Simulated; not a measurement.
**Phonons of LiNb in the B2 ordering**

Question: is the lattice of LiNb in the B2 ordering stable, and if so, what are its coupling constant and resistivity?

Calculated with an electronic-structure code; DFT PBEsol, scalar-relativistic, plane waves, PAW.

This is a report of a sequence of runs, with most program output left out.

The structure was built from a prototype and need not be the compound's stable phase.

## Step 1: Set-up

The structure is cubic, space group Pm-3m (No. 221). The conventional cell has a = 3.398 Å, b = 3.398 Å, c = 3.398 Å, α = 90.00°, β = 90.00°, γ = 90.00°. Li has 8 Nb at 2.94 Å nearest. Nearest to Nb lie 8 Li at 2.94 Å. Farther neighbours are not listed.

## Step 2: Rough relaxation

Large forces or a large pressure at the start call for a first relaxation with loose thresholds.

Contents of input.yaml:

```yaml
crystal:
  lattice:
    - [3.39766, 0.0, 0.0]
    - [0.0, 3.39766, 0.0]
    - [0.0, 0.0, 3.39766]
  atoms:
    - { symbol: Li, position: [0.0, 0.0, 0.0] }
    - { symbol: Nb, position: [0.5, 0.5, 0.5] }
kpoints:
  mp_grid: { grid: [6, 6, 6] }
hamiltonian:
  xc: pbesol
scf:
  occupations: { method: gaussian, width: 0.1 }
output:
  forces: true
  stress: true
  eigenvalues: true
relax:
  adjacent_minimum: "off"
  f_tol: 0.05
  max_steps: 80
  cell: { stress_tol: 0.5 }
```

Launch:

```sh
$ dft run input.yaml --threads 4 --pin off --max-ram 8192MiB --backend cpu --events-out ev --progress --plain --runs-dir out
```

Wall time 1.2 s (4 threads of Intel Xeon Platinum 8488C (Sapphire Rapids), shared host); peak memory 0.35 GiB.

Relaxation path:

```
step  energy less that of the first step (eV)  largest force component (eV/Å)  pressure (GPa)  volume (Å³)
   1                                   0.0000                          0.0000          -15.64        39.22
   2                                  -0.4543                          0.0000          -10.07        33.76
   3                                  -0.6004                          0.0000            2.26        28.83
   4                                  -0.6047                          0.0000           -0.46        29.62
  5*                                  -0.6042                          0.0000           -0.46        29.62
```

Relaxation steps marked * repeat the geometry before them on a plane-wave basis chosen anew for their cell, so energy and pressure can jump there.

The run keeps the 48 symmetry operations that it works with, so distortions that break them were not tested.

```
conventional cell, symmetrised  before  after   change
                         a (Å)   3.398  3.094   -8.9 %
                         b (Å)   3.398  3.094   -8.9 %
                         c (Å)   3.398  3.094   -8.9 %
              volume (Å³/atom)   19.61  14.81  -24.5 %
```

Final coordinates:

```xyz
2
Lattice="3.0942 0.0000 0.0000 0.0000 3.0942 0.0000 0.0000 0.0000 3.0942" Properties=species:S:1:pos:R:3 pbc="T T T"
Li    0.0000    0.0000    0.0000
Nb    1.5471    1.5471    1.5471
```

Numbers from this step:

* pressure: -0.4623 GPa
* volume per atom: 14.81 Å³
* metallic on mesh: yes
* gap on the k-mesh: 0 eV

The largest force is now zero by symmetry and the largest stress component 0.46 GPa.

## Step 3: Relaxation

The structure is brought to rest under this functional.

input.yaml, the sections that differ from step 2:

```yaml
crystal:
  lattice:
    - [3.0942070234, 0.0, 0.0]
    - [0.0, 3.0942070234, 0.0]
    - [0.0, 0.0, 3.0942070234]
  atoms:
    - { symbol: Li, position: [0.0, 0.0, 0.0] }
    - { symbol: Nb, position: [0.5, 0.5, 0.5] }
kpoints:
  mp_grid: { grid: [10, 10, 10] }
relax:
  adjacent_minimum: "off"
  f_tol: 0.005
  max_steps: 80
  cell: { stress_tol: 0.05 }
# hamiltonian, scf, output: as in step 2
```

It took 0.83 s on 4 threads; peak memory 0.38 GiB.

Little changed from the start: no atom moved by 0.005 Å and no cell edge by 0.1 %.

Numbers from this step:

```yaml
pressure: 0.02666 GPa
```

The largest force is now zero by symmetry and the largest stress component 0.027 GPa, small enough for phonons.

## Step 4: Phonons by linear response: q 2×2×2, k 6×6×6

Before any scattering is computed, the phonons show whether the structure is a minimum.

input.yaml, the sections that differ from step 3:

```yaml
kpoints:
  mp_grid: { grid: [6, 6, 6] }
scf:
  occupations: { method: methfessel_paxton, width: 0.2 }
output:
  eigenvalues: true
phonons:
  method: dfpt
  qmesh: [2, 2, 2]
  temperatures: { t_max: 1000, t_step: 50 }
  qpath:
    path:
      - [[0.0, 0.0, 0.0], [0.0, 0.5, 0.0], [0.5, 0.5, 0.0], [0.0, 0.0, 0.0], [0.5, 0.5, 0.5], [0.0, 0.5, 0.0]]
      - [[0.5, 0.5, 0.5], [0.5, 0.5, 0.0]]
    npoints: 10
# crystal, hamiltonian: as in step 3
# relax: removed
```

The job ended after 5.4 s (4 threads; peak memory 0.5 GiB).

Numbers from this step:

* share of imaginary modes in the plain interpolation between solved wavevectors: 0.0155
* highest frequency, solved or plainly interpolated: 486.1 cm⁻¹

Solved on the 2×2×2 mesh alone; all other wavevectors are interpolated. The phonon branches at the labelled points (cm⁻¹):

```
    point  branch 1  branch 2  branch 3  branch 4  branch 5  branch 6
        Γ         0         0         0       482       482       482
  halfway        80        80       106       468       468       477
        X       117       117       152       452       452       472
  halfway        58        96       115       461       470       470
        M       -83        63        63       468       468       486
  halfway        41        71       138       459       468       478
        Γ         0         0         0       482       482       482
  halfway        86        86       117       464       470       470
        R       152       152       152       464       464       464
  halfway        64       116       118       463       468       473
        X       117       117       152       452       452       472
jump to R       152       152       152       464       464       464
  halfway        90       116       116       466       466       475
        M       -83        63        63       468       468       486
```

Lowest modes at the softest wavevector of the mesh. The modes at q = (0.500, 0.500, 0.000) (shares of kinetic energy by element, %) (negative means imaginary):

```
mode  frequency (cm⁻¹)  Li %  Nb %
   1             -83.3     0   100
   2              63.1     9    91
   3              63.1     9    91
   4             468.4    91     9
   5             468.4    91     9
   6             486.1   100     0
```

Displacements in mode 1 (-83.3 cm⁻¹), the largest set to 1, in the home cell:
```
Li1  0.00  0.00  0.00
Nb2  0.00  0.00 -1.00
```

Displacements in mode 3 (63.1 cm⁻¹), the largest set to 1, in the home cell:
```
Li1 -1.00  0.00  0.00
Nb2  0.00 -0.87  0.00
```

Among the solved wavevectors the lowest mode, translations apart, is -83.3 cm⁻¹, imaginary.

## Step 5: Phonons: q 2×2×2, k 8×8×8

An imaginary mode on so few k-points may come from the sampling, so the phonons are repeated with another k mesh.

input.yaml: that of step 4 with these lines changed.

```diff
@@ -9,3 +9,3 @@
 kpoints:
-  mp_grid: { grid: [6, 6, 6] }
+  mp_grid: { grid: [8, 8, 8] }
 hamiltonian:
```

The mesh is denser.

Elapsed: 8.2 s, on 4 threads; peak memory 0.56 GiB; 28 s of CPU time.

This step gave:

```
share of imaginary modes in the plain interpolation between solved wavevectors : 0.0061
highest frequency, solved or plainly interpolated                              : 488.7 cm⁻¹
```

Solved on the 2×2×2 mesh alone; all other wavevectors are interpolated. The phonon branches at the labelled points (cm⁻¹):

```
    point  branch 1  branch 2  branch 3  branch 4  branch 5  branch 6
        Γ         0         0         0       477       477       477
  halfway        72        72       109       467       467       470
        X       104       104       157       457       457       463
  halfway        63        97       125       470       473       473
        M       -54        89        89       483       483       489
  halfway        42        68       142       460       470       479
        Γ         0         0         0       477       477       477
  halfway        97        97       124       468       475       475
        R       179       179       179       472       472       472
  halfway        82       132       134       470       475       481
        X       104       104       157       457       457       463
jump to R       179       179       179       472       472       472
  halfway       120       140       140       478       478       481
        M       -54        89        89       483       483       489
```

Lowest modes at the softest wavevector of the mesh. Modes at q = (0.500, 0.000, 0.500), with each element's share of the kinetic energy (negative means imaginary):

```
mode  frequency (cm⁻¹)  Li %  Nb %
   1             -54.3     0   100
   2              88.9    10    90
   3              88.9    10    90
   4             482.6    90    10
   5             482.6    90    10
   6             488.7   100     0
```

Displacements in mode 1 (-54.3 cm⁻¹), the largest set to 1, in the home cell:
```
Li1  0.00  0.00  0.00
Nb2  0.00 -1.00  0.00
```

Displacements in mode 6 (488.7 cm⁻¹), the largest set to 1, in the home cell:
```
Li1 0.00 1.00 0.00
Nb2 0.00 0.00 0.00
```

The modes has structure finer than the step of the table below, so its rows give means over 20 cm⁻¹, whole bins alone (the curve runs from -62.6 to 513 cm⁻¹). Peaks (cm⁻¹: height): Li 473.1: 0.142; Nb 71.3: 0.0297, 132.9: 0.0433, 476.7: 0.0068.

Phonopy on the run's constants, 19x19x19 mesh, Gaussian sigma 4.1 cm⁻¹. Table of modes by wavenumber; means over each step; values in 1/cm⁻¹/cell:

```
wavenumber (cm⁻¹)       Li       Nb
              -40        0   7.7e-4
              -20   4.8e-7   5.2e-4
                0   1.6e-5   5.7e-4
               20   1.3e-4  0.00240
               40   3.6e-4  0.00757
               60   8.3e-4   0.0193
               80  0.00105   0.0256
              100   9.7e-4   0.0248
              120   9.0e-4   0.0240
              140   7.7e-4   0.0317
              160   1.0e-4  0.00649
              180   7.0e-6  0.00101
              200        0   4.0e-7
              220        0        0
              240        0        0
              260        0        0
              280        0        0
              300        0        0
              320        0        0
              340        0        0
              360        0        0
              380        0        0
              400        0        0
              420        0        0
              440   2.2e-4   5.7e-7
              460   0.0530  0.00102
              480   0.0904  0.00407
              500  0.00122   4.2e-5
```

No LO-TO term; unit eigenvectors of the mass-weighted matrix. The modes at Γ (shares of kinetic energy by element, %):

```
mode  frequency (cm⁻¹)  symmetry  Li %  Nb %
   1               0.0       T1u     7    93
   2               0.0       T1u     7    93
   3               0.0       T1u     7    93
   4             477.2       T1u    93     7
   5             477.2       T1u    93     7
   6             477.2       T1u    93     7
```

Displacements in mode 6 (477.2 cm⁻¹), the largest set to 1:
```
Li1  0.00 -0.09  1.00
Nb2  0.00  0.01 -0.07
```

Among the solved wavevectors the lowest mode, translations apart, is -54.3 cm⁻¹, imaginary.

## Step 6: Phonons: Fermi–Dirac smearing of 0.3 eV

The phonons are repeated on the same meshes with a wide Fermi–Dirac smearing, to see whether the soft mode comes from sharp features of the Fermi surface.

input.yaml: that of step 5 with these lines changed.

```diff
@@ -13,3 +13,3 @@
 scf:
-  occupations: { method: methfessel_paxton, width: 0.2 }
+  occupations: { method: fermi_dirac, width: 0.3 }
 output:
```

Run time: 9 s. Hardware: 4 threads; peak memory 0.56 GiB; 31 s of CPU time.

This step gave:

| Quantity | Value |
| --- | --- |
| share of imaginary modes in the plain interpolation between solved wavevectors | 0.0125 |
| highest frequency, solved or plainly interpolated | 482.7 cm⁻¹ |

Solved on the 2×2×2 mesh alone; all other wavevectors are interpolated. Phonon branches along the path, in cm⁻¹:

```
    point  branch 1  branch 2  branch 3  branch 4  branch 5  branch 6
        Γ         0         0         0       481       481       481
  halfway        77        77        88       466       466       472
        X       113       113       127       451       451       462
  halfway        82        89        90       464       467       469
        M        27        27        56       476       476       483
  halfway       -38        84       128       458       467       477
        Γ         0         0         0       481       481       481
  halfway        80        80       112       464       470       470
        R       147       147       147       462       462       462
  halfway        68        99       120       463       469       473
        X       113       113       127       451       451       462
jump to R       147       147       147       462       462       462
  halfway       104       104       112       470       470       472
        M        27        27        56       476       476       483
```

Lowest modes at the softest wavevector of the mesh. Modes at q = (0.500, 0.500, 0.000), with each element's share of the kinetic energy:

```
mode  frequency (cm⁻¹)  Li %  Nb %
   1              26.9     9    91
   2              26.9     9    91
   3              56.5     0   100
   4             476.5    91     9
   5             476.5    91     9
   6             482.7   100     0
```

Displacements in mode 2 (26.9 cm⁻¹), the largest set to 1, in the home cell:
```
Li1 -1.00 -0.16  0.00
Nb2 -0.14 -0.89  0.00
```

Displacements in mode 3 (56.5 cm⁻¹), the largest set to 1, in the home cell:
```
Li1  0.00  0.00  0.00
Nb2  0.00  0.00 -1.00
```

Among the solved wavevectors the lowest mode, translations apart, is 26.9 cm⁻¹, so these are real on this k mesh.

## Step 7: What came out

| Item | Value |
| --- | --- |
| phonon run of the rows without a label of their own | PBEsol, q 2×2×2, k 8×8×8 |
| softest mode on the q mesh | -54.3 cm⁻¹ at q = (0.5, 0, 0.5) |
| highest frequency, solved or plainly interpolated | 489 cm⁻¹ |

What this shows: The lattice is dynamically unstable at this level: a mode at q = (0.5, 0, 0.5) is imaginary, 54.3i cm⁻¹, so no harmonic coupling constant or resistivity is defined for this structure. These meshes are coarse, and single modes of a metal can move by tens of cm⁻¹ with the k mesh. The structure was built by hand as an ordered model, and its stability against other phases was not tested.

[Logs are printed without paths, hosts, clocks, repeated set-up lines and the standing remarks that a program may print on its own settings, such as how far it seeks lower states.]

[Hosts, paths, dates, database ids (printed as entryN), source tags and the programs' standing remarks are cut or masked in the printed files.]
